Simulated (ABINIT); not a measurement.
## Excitons of Al2O3 (Corundum) on ever denser meshes

How far does the k mesh set the exciton binding of Al2O3 (Corundum)?

Method: PBE and many-body steps on it, plane waves, in ABINIT 10.8.3.

### Step 1. Set-up

It takes space group R-3c (No. 167, trigonal). The conventional cell has a = 4.760 Å, b = 4.760 Å, c = 12.996 Å, α = 90.00°, β = 90.00°, γ = 120.00°. Nearest to Al lie 6 O at 1.85 to 1.97 Å. Nearest to O lie 4 Al at 1.85 to 1.97 Å. Farther neighbours and most contacts between anions are not listed.

The cell and positions come from the Crystallography Open Database and are kept as given unless a step says otherwise.

### Step 2. Empty states on the mesh, 4×4×4 mesh, 137 bands

This step: ABINIT 10.8.3; DFT, PBE, plane waves, norm-conserving pseudopotentials.

The sums over transitions need many empty states on a uniform mesh; this step solves for them.

run.abi

```
acell 3*1.0 Angstrom
rprim 
  2.380249999995 1.374237978213 4.331866666707
  -2.380249999995 1.374237978213 4.331866666707
  -0.000000000000 -2.748475956495 4.331866666685
ntypat 2
znucl 13 8
natom 10
typat 1 1 1 1 2 2 2 2 2 2
xred 
  0.352160000000 0.352160000000 0.352160000000
  0.147840000000 0.147840000000 0.147840000000
  0.647840000000 0.647840000000 0.647840000000
  0.852160000000 0.852160000000 0.852160000000
  0.556680000000 0.943320000000 0.250000000000
  0.250000000000 0.556680000000 0.943320000000
  0.943320000000 0.250000000000 0.556680000000
  0.443320000000 0.056680000000 0.750000000000
  0.750000000000 0.443320000000 0.056680000000
  0.056680000000 0.750000000000 0.443320000000
pp_dirpath "pseudos"
pseudos "Al.upf, O.upf"
ecut 36
ngkpt 4 4 4
nshiftk 1
shiftk 0 0 0
kptopt 1
chksymbreak 0
iscf -2
irdden 1
istwfk *1
nband 137
nbdbuf 12
tolwfr 1e-09
nstep 60
prtvol 0
indata_prefix "in"
outdata_prefix "out"
tmpdata_prefix "tmp"
```

The run is started by

```console
$ OMP_NUM_THREADS=1 mpirun -n 4 abinit run.abi > log
```

Numbers of over 12 decimals in the logs are rounded to 6 here.

The program printed:

```text
.Version 10.8.3 of ABINIT. v10.8.2 released Aug 2026.

 Symmetries : space group R-3 c (#167); Bravais hR (rhombohedral)
[... echo of the input left out ...]
== DATASET  1 ==================================================================
-   mpi_nproc: 4, omp_nthreads: 1 (-1 if OMP is not activated)

--- !DatasetInfo
iteration_state: {dtset: 1, }
dimensions: {natom: 10, nkpt: 13, mband: 137, nsppol: 1, nspinor: 1, nspden: 1, mpw: 5940, }
cutoff_energies: {ecut:  36.0, pawecutdg:  -1.0, }
[...]
2.18931    2.18931    2.26080    2.26080    2.27915    2.27915    2.35290    2.36297
   2.36488    2.39144    2.39711    2.39724    2.40143    2.40202    2.40326    2.41828
   2.43670
 prteigrs : prtvol=0 or 1, do not print more k-points.

== END DATASET(S) ==============================================================
================================================================================

 -outvars: echo values of variables after computation  --------
            nband         137
             nkpt          13
          spgroup         167
 [... the other variables as echoed above ...]

 Calculation completed.
```

Elapsed: 1.9 min, on 4 MPI ranks of Arm Neoverse V2, shared host; peak memory 0.48 GiB.

Numbers from this step:

```yaml
gap: 6.266 eV
k_of_the_valence_top: 0, 0, 0
k_of_the_conduction_bottom: 0, 0, 0
least_direct_gap: 6.266 eV
k_points_computed: 13
lowest_point_of_the_top_converged_band_above_the_valence_top: 56.8372 eV
```

On this mesh the gap is 6.266 eV.

The density comes from a self-consistent run that is not shown.

### Step 3. Screening, 4×4×4 mesh, 125 bands, screening to 130.6 eV

The RPA dielectric matrix is built and inverted for each q.

This step: RPA screening on PBE, plane waves, norm-conserving pseudopotentials.

Edit run.abi of step 2 so:

```diff
@@ -28,10 +28,11 @@
 chksymbreak 0
-iscf -2
-irdden 1
 istwfk *1
-nband 137
-nbdbuf 12
-tolwfr 1e-09
-nstep 60
-prtvol 0
+occopt 1
+irdwfk 1
+optdriver 3
+nband 125
+ecuteps 4.8
+inclvkb 2
+awtr 1
+symchi 1
 indata_prefix "in"
```

The program printed:

```text
.Version 10.8.3 of ABINIT. v10.8.2 released Aug 2026.

 Symmetries : space group R-3 c (#167); Bravais hR (rhombohedral)
[... echo of the input left out ...]
== DATASET  1 ==================================================================
-   mpi_nproc: 4, omp_nthreads: 1 (-1 if OMP is not activated)

--- !DatasetInfo
iteration_state: {dtset: 1, }
dimensions: {natom: 10, nkpt: 13, mband: 125, nsppol: 1, nspinor: 1, nspden: 1, mpw: 5940, }
cutoff_energies: {ecut:  36.0, pawecutdg:  -1.0, }
[...]
--------------------------------------------------------------------------------
[... chi0 elements left out ...]
 For q-point:  0.000010 0.000020 0.000030
  dielectric constant =   3.0318
  dielectric constant without local fields =   3.2459

  Average fulfillment of the sum rule on Im[epsilon] for q-point    1 :     55.99  [%]
[... wings left out ...]
  q-point number  2        q = ( 0.250000, 0.000000, 0.000000) [r.l.u.]
--------------------------------------------------------------------------------
[... chi0 elements left out ...]
  Average fulfillment of the sum rule on Im[epsilon] for q-point    2 :     67.17  [%]

 [... 11 further q-points ...]
```

Wall time 4.5 min (4 MPI ranks); peak memory 2.6 GiB; 18 min of CPU time.

This step gave:

| Item | Value |
| --- | --- |
| ε∞ with local fields, on this mesh, along the program's q direction | 3.032 |
| the same without local fields | 3.246 |
| plasma frequency | 27.90 eV |
| plane waves in the screening matrix | 297 |

Local fields lower ε∞ by 7 %.

### Step 4. Self-energy, 4×4×4 mesh, 125 bands, screening to 130.6 eV

The self-energy is evaluated for the states that the input lists, and the levels follow from it, in one-shot runs by the linearised quasiparticle equation.

This step: G0W0 on PBE, plane waves, norm-conserving pseudopotentials.

Edit run.abi of step 3 so:

```diff
@@ -31,8 +31,15 @@
 irdwfk 1
-optdriver 3
+optdriver 4
 nband 125
+gwcalctyp 0
+ecutsigx 36
+symsigma 1
+nkptgw 1
+kptgw 
+  0.0000000000 0.0000000000 0.0000000000
+bdgw 
+  22 26
 ecuteps 4.8
-inclvkb 2
-awtr 1
-symchi 1
+irdscr 1
+ppmodel 1
 indata_prefix "in"
```

The program printed:

```text
.Version 10.8.3 of ABINIT. v10.8.2 released Aug 2026.

 Symmetries : space group R-3 c (#167); Bravais hR (rhombohedral)
[... echo of the input left out ...]
== DATASET  1 ==================================================================
-   mpi_nproc: 4, omp_nthreads: 1 (-1 if OMP is not activated)

--- !DatasetInfo
iteration_state: {dtset: 1, }
dimensions: {natom: 10, nkpt: 13, mband: 125, nsppol: 1, nspinor: 1, nspden: 1, mpw: 5940, }
cutoff_energies: {ecut:  36.0, pawecutdg:  -1.0, }
[...]
24   5.182 -20.398 -25.833   4.369   0.819  -0.221 -21.271  -0.873   4.308
       25  11.448 -13.779  -8.892  -3.354   0.855  -0.170 -12.469   1.310  12.758
       26  14.369 -11.423  -6.101  -3.769   0.862  -0.160 -10.085   1.339  15.708

== END DATASET(S) ==============================================================
================================================================================

 -outvars: echo values of variables after computation  --------
           etotal      0.0000000000E+00
            nband         125
             nkpt          13
          spgroup         167
 [... the other variables as echoed above ...]

 Calculation completed.
```

Elapsed: 11 s, on 4 MPI ranks; peak memory 1.7 GiB; 43 s of CPU time.

Numbers from this step:

| Property | Result |
| --- | --- |
| G0W0 gap on the points computed | 8.45 eV |
| starting gap on the mesh | 6.266 eV |
| k of the valence top | 0, 0, 0 |
| k of the conduction bottom | 0, 0, 0 |
| least direct G0W0 gap on the computed points | 8.45 eV |

The gap on the mesh goes from 6.27 eV to 8.45 eV, a correction of +2.18 eV.

The gap opens by 2.184 eV; the next steps shift the empty bands rigidly by 2.184 eV.

### Step 5. Dielectric constant by perturbation theory

The response to a uniform field gives ε∞, a yardstick for the screening that GW builds on its mesh.

This step: DFT, PBE, linear response to an electric field, plane waves, norm-conserving pseudopotentials.

Edit run.abi of step 4 so:

```diff
@@ -23,23 +23,31 @@
 ecut 36
-ngkpt 4 4 4
+ngkpt 6 6 6
 nshiftk 1
-shiftk 0 0 0
-kptopt 1
+shiftk 0.5 0.5 0.5
 chksymbreak 0
+ndtset 3
+nband 24
+occopt 1
 istwfk *1
-occopt 1
-irdwfk 1
-optdriver 4
-nband 125
-gwcalctyp 0
-ecutsigx 36
-symsigma 1
-nkptgw 1
-kptgw 
-  0.0000000000 0.0000000000 0.0000000000
-bdgw 
-  22 26
-ecuteps 4.8
-irdscr 1
-ppmodel 1
+nstep 60
+tolwfr1 1e-18
+iscf2 -3
+rfelfd2 2
+kptopt2 2
+getwfk2 1
+tolwfr2 1e-18
+rfelfd3 3
+kptopt3 2
+getwfk3 1
+getddk3 2
+tolvrs3 1e-08
+rfdir 1 1 1
+nqpt2 1
+nqpt3 1
+qpt 0 0 0
+prtwf3 0
+prtden 0
+optforces1 0
+optstress1 0
+kptopt1 1
 indata_prefix "in"
```

The program printed:

```text
.Version 10.8.3 of ABINIT. v10.8.2 released Aug 2026.

 DATASET    1 : space group R-3 c (#167); Bravais hR (rhombohedral)
[... echo of the input left out ...]
== DATASET  1 ==================================================================
-   mpi_nproc: 4, omp_nthreads: 1 (-1 if OMP is not activated)

--- !DatasetInfo
iteration_state: {dtset: 1, }
dimensions: {natom: 10, nkpt: 28, mband: 24, nsppol: 1, nspinor: 1, nspden: 1, mpw: 5954, }
cutoff_energies: {ecut:  36.0, pawecutdg:  -1.0, }
[...]
(from electric field response)
   if specified in the inputs, charge neutrality has been imposed
     j1       j2             matrix element
  dir pert dir pert     real part    imaginary part

[...]
2   10   3   12        -0.1709806136         0.0000000000
   3   10   3   12        -1.9467957299         0.0000000000

== END DATASET(S) ==============================================================
================================================================================

 -outvars: echo values of variables after computation  --------
          spgroup         167
 [... the other variables as echoed above ...]

 Calculation completed.
```

The job ended after 13 min (4 MPI ranks; peak memory 1.2 GiB; 53 min of CPU time).

The field response gives a mean ε∞ of 3.20, which the model screening below takes as its input.

### Step 6. Excitons

Light makes an electron and a hole together. The Bethe-Salpeter equation adds their screened attraction and their exchange, in a window of bands around the gap.

This step: Bethe-Salpeter equation on PBE with a scissors shift, plane waves, norm-conserving pseudopotentials.

Edit run.abi of step 5 so:

```diff
@@ -23,31 +23,25 @@
 ecut 36
-ngkpt 6 6 6
+ngkpt 4 4 4
 nshiftk 1
-shiftk 0.5 0.5 0.5
+shiftk 0 0 0
+kptopt 1
 chksymbreak 0
-ndtset 3
-nband 24
+istwfk *1
 occopt 1
-istwfk *1
-nstep 60
-tolwfr1 1e-18
-iscf2 -3
-rfelfd2 2
-kptopt2 2
-getwfk2 1
-tolwfr2 1e-18
-rfelfd3 3
-kptopt3 2
-getwfk3 1
-getddk3 2
-tolvrs3 1e-08
-rfdir 1 1 1
-nqpt2 1
-nqpt3 1
-qpt 0 0 0
-prtwf3 0
-prtden 0
-optforces1 0
-optstress1 0
-kptopt1 1
+irdwfk 1
+optdriver 99
+bs_calctype 1
+mbpt_sciss 2.184 eV
+bs_loband 16
+nband 26
+bs_exchange_term 1
+bs_coulomb_term 11
+bs_coupling 0
+bs_algorithm 1
+bs_freq_mesh 0 11 0.1 eV
+zcut 0.1 eV
+ecuteps 3
+ecutwfn 18
+inclvkb 2
+irdscr 1
 indata_prefix "in"
```

The program printed:

```text
.Version 10.8.3 of ABINIT. v10.8.2 released Aug 2026.

 Symmetries : space group R-3 c (#167); Bravais hR (rhombohedral)
[... echo of the input left out ...]
== DATASET  1 ==================================================================
-   mpi_nproc: 4, omp_nthreads: 1 (-1 if OMP is not activated)

--- !DatasetInfo
iteration_state: {dtset: 1, }
dimensions: {natom: 10, nkpt: 13, mband: 26, nsppol: 1, nspinor: 1, nspden: 1, mpw: 2110, }
cutoff_energies: {ecut:  18.0, pawecutdg:  -1.0, }
electrons: {nelect:   4.80000000E+01, charge:   0.00000000E+00, occopt:   1.00000000E+00, tsmear:   1.00000000E-02, }

 Exciton: Calculation of dielectric properties by solving the Bethe-Salpeter equation
 in frequency domain and reciprocal space on a transitions basis set.
 Based on a program developed by L. Reining, V. Olevano, F. Sottile,
 S. Albrecht, and G. Onida. Incorporated in ABINIT by M. Giantomassi.

.Using double precision arithmetic ; gwpc =  8

[... cell and pseudopotentials left out ...]
--------------------------------------------------------------------------------

 ==== K-mesh for the wavefunctions ====
 Number of points in the irreducible wedge :    13
[... list of points left out ...]
 Together with 12 symmetry operations and time-reversal symmetry
 yields    64 points in the full Brillouin Zone.

 ==== Q-mesh for the screening function ====
 Number of points in the irreducible wedge :    13
[... list of points left out ...]
 Together with 12 symmetry operations and time-reversal symmetry
 yields    64 points in the full Brillouin Zone.

 vcoul_init : cutoff-mode = AUXILIARY_FUNCTION
 q-points for optical limit:   1
     1)      0.000010    0.000020    0.000030
 setmesh: FFT mesh size selected  =    30x   30x   30
          total number of points  =        27000

 ==== Fundamental parameters for the solution of the Bethe-Salpeter equation: ====
 Algorithm: Direct diagonalization.
 Dimension of the v, W matrices,  npweps  = 145
 Cutoff for the wavefunctions,    npwwfn  = 2109
 Number of k-points in the IBZ,   nkibz   = 13
 Highest empty band included,     nband   = 26
 === Spin UP ===
 Number of resonant transitions          1152
 Lowest occupied state                   16
 Highest occupied state                  24
 Lowest unoccupied state                 25
 Highest unoccupied state                26
 Minimum frequency [eV]           Emin    =   0.00
 Maximum frequency [eV]           Emax    =  11.00
 Frequency step [eV]              dE      =   0.10
 Lorentzian broadening [eV]       eta     =   0.10
 RPA L0 with KS energies and KS wavefunctions
 Scissors operator energy [eV] =          2.18
 Local fields effects (v term) included
 Excitonic effects (W term) included
 Full W_GG' included
 W is read from an external SCR file
 Resonant-only calculation (Hermitian case)

 Calculating epsilon_Macro(q-->0,w), along the following directions:
 q = (  1.181896  0.000000  0.000000) [r.l.u.]
 q = (  0.000000  1.181896  0.000000) [r.l.u.]
 q = (  0.000000  0.000000  1.181896) [r.l.u.]
 q = (  0.715882 -0.715882  0.000000) [r.l.u.]
 q = (  0.413315  0.413315 -0.826630) [r.l.u.]
 q = (  1.302849  1.302849  1.302849) [r.l.u.]
 Number of electrons calculated from density =   47.9439; Expected =   48.0000
 average of density, n =  0.083565
 r_s =    1.4189
 omega_plasma =   27.8849 [eV]

. Writing resonant excitonic Hamiltonian on file out_BSR; file size=   0.01 [Gb].
 Direct diagonalization of the resonant excitonic Hamiltonian, Matrix size= 1152
. Using LAPACK sequential version.
 Excitonic eigenvalues in eV up to n=   32
   7.65397   7.69588   7.69642   8.12340   8.12352   8.67142   8.67368   8.76149
   8.78312   8.78324   8.93160   8.93240   8.93515   8.93558   8.99628   8.99736
   9.04176   9.04319   9.04377   9.06171   9.06186   9.10041   9.11173   9.11191
   9.13309   9.15764   9.15789   9.19769   9.19801   9.28845   9.31975   9.32021

 First excitonic eigenvalue=    7.65 [eV]
 Last  excitonic eigenvalue=   13.85 [eV]

 GW  direct gap       8.45  0.00 [eV]
 EXC direct gap       7.65  0.00 [eV]
 EXC binding energy   0.80  0.00 [eV]

 Excitonic eigenvalues up to the GW energy gap [eV]
  1 (  7.65  0.00)
  2 (  7.70  0.00)
  3 (  7.70  0.00)
  4 (  8.12  0.00)
  5 (  8.12  0.00)

 Macroscopic dielectric function:
 omega [eV] <KS_RPA_nlf>  <GW_RPA_nlf>  <BSE>
   0.0000   1.5657   0.0000   1.4595   0.0000   1.5347   0.0000
   0.1000   1.5657   0.0001   1.4596   0.0001   1.5347   0.0001
   0.2000   1.5659   0.0003   1.4597   0.0001   1.5349   0.0002
   0.3000   1.5662   0.0004   1.4599   0.0002   1.5352   0.0003
   0.4000   1.5667   0.0005   1.4601   0.0003   1.5356   0.0004
   0.5000   1.5673   0.0007   1.4604   0.0003   1.5361   0.0006
   0.6000   1.5680   0.0008   1.4608   0.0004   1.5367   0.0007
   0.7000   1.5689   0.0009   1.4612   0.0005   1.5374   0.0008
   0.8000   1.5699   0.0011   1.4617   0.0006   1.5382   0.0009
   0.9000   1.5710   0.0012   1.4623   0.0006   1.5392   0.0010

 Writing KS-RPA macroscopic dielectric function without local fields to file: out_RPA_NLF_MDF
 Writing GW-RPA macroscopic dielectric function without local fields to file: out_GW_NLF_MDF
 Writing EXC Macroscopic dielectric function to file: out_EXC_MDF

== END DATASET(S) ==============================================================
================================================================================

 -outvars: echo values of variables after computation  --------
           etotal      0.0000000000E+00
            nband          26
             nkpt          13
          spgroup         167
 [... the other variables as echoed above ...]

 Calculation completed.
```

Run time: 61 s. Hardware: 4 MPI ranks; peak memory 0.61 GiB; 4 min of CPU time.

Numbers from this step:

```
direct gap of the transition levels                            : 8.45 eV
transitions in the window                                      : 1152
first strong exciton (over a fiftieth of the strongest listed) : 7.654 eV
lowest state                                                   : 7.654 eV
binding of the lowest state below the direct gap               : 0.7960 eV
Coulomb term of one mesh cell                                  : 0.7669 eV
```

The binding is 1.0 times the screened Coulomb term of one mesh cell (0.77 eV), so it is not shown settled.

The lowest state lies at 7.654 eV, 0.796 eV under the direct gap.

Lines within 3 meV are set at the lowest of them, and the highest group, which the list may cut short, is left out. Lines of the exciton spectrum (strongest = 100):

```csv
position (eV),lines merged,"oscillator strength, relative"
7.654,1,27
7.696,2,53
8.123,2,0.0
8.671,2,100
8.761,1,81
8.783,2,0.4
8.932,4,0.1
```

Mean over the three Cartesian directions of q; broadening 0.1 eV; transition window only. Limits: finite bands, cutoff and mesh; exciton not shown settled in the k mesh. Table of ε₂ by photon energy; read off at these points:

```csv
photon energy (eV),BSE,no electron-hole interaction,"Kohn-Sham, no shift"
0.00,0,0,0
0.30,3.0e-4,2.0e-4,4.0e-4
0.60,7.0e-4,4.0e-4,8.0e-4
0.90,0.001,6.0e-4,0.0012
1.20,0.0014,8.0e-4,0.0016
1.50,0.00173,0.00107,0.0021
1.80,0.00213,0.0013,0.00257
2.10,0.0026,0.00157,0.0031
2.40,0.00303,0.0018,0.0037
2.70,0.00357,0.0021,0.00437
2.90,0.00393,0.00227,0.00487
3.20,0.00457,0.0026,0.00567
3.50,0.0053,0.00297,0.00667
3.80,0.00613,0.00337,0.00777
4.10,0.00707,0.00377,0.00927
4.40,0.00823,0.00427,0.0111
4.70,0.00963,0.00477,0.0135
5.00,0.0114,0.00547,0.017
5.30,0.0136,0.00617,0.0225
5.60,0.0166,0.00707,0.0334
5.90,0.0207,0.00813,0.0666
6.20,0.0267,0.00943,0.404
6.50,0.0364,0.0111,0.184
6.80,0.0546,0.0133,0.105
7.10,0.0992,0.0164,0.207
7.40,0.303,0.0212,0.912
7.70,2.19,0.0298,1.53
8.00,0.337,0.0524,1.54
8.20,0.315,0.108,0.611
8.50,1.11,0.686,0.390
8.70,4.43,0.170,0.675
8.80,3.31,0.119,0.963
9.10,1.19,0.122,1.91
9.40,0.919,0.392,1.76
9.70,0.634,0.992,2.82
10.00,0.909,1.02,1.89
10.30,2.96,0.879,1.81
10.60,1.08,0.451,2.64
10.90,2.60,0.729,2.25
```

(Continued in part 2 of 3.)

[Paths, hosts, dates, memory and timing lines, banners, echoed tables and standing remarks are left out of the program output.]

[Logs are printed without paths, hosts, clocks, repeated set-up lines and the standing remarks that a program may print on its own settings, such as how far it seeks lower states.]

[Runs of the session that timed out or met a known fault of the program may be left out.]

[Hosts, paths, dates, database ids (printed as entryN), source tags and the programs' standing remarks are cut or masked in the printed files.]

[G0W0 gaps are taken among the corrected bands and points alone; a level outside them can change the order at an edge.]

[Where the unnamed code stands beside ABINIT at settings called matched, ABINIT's density can come from a denser mesh and the files from another edition; pairs whose starting gaps differed by over 0.03 eV were left out, so agreement reads better than it is.]
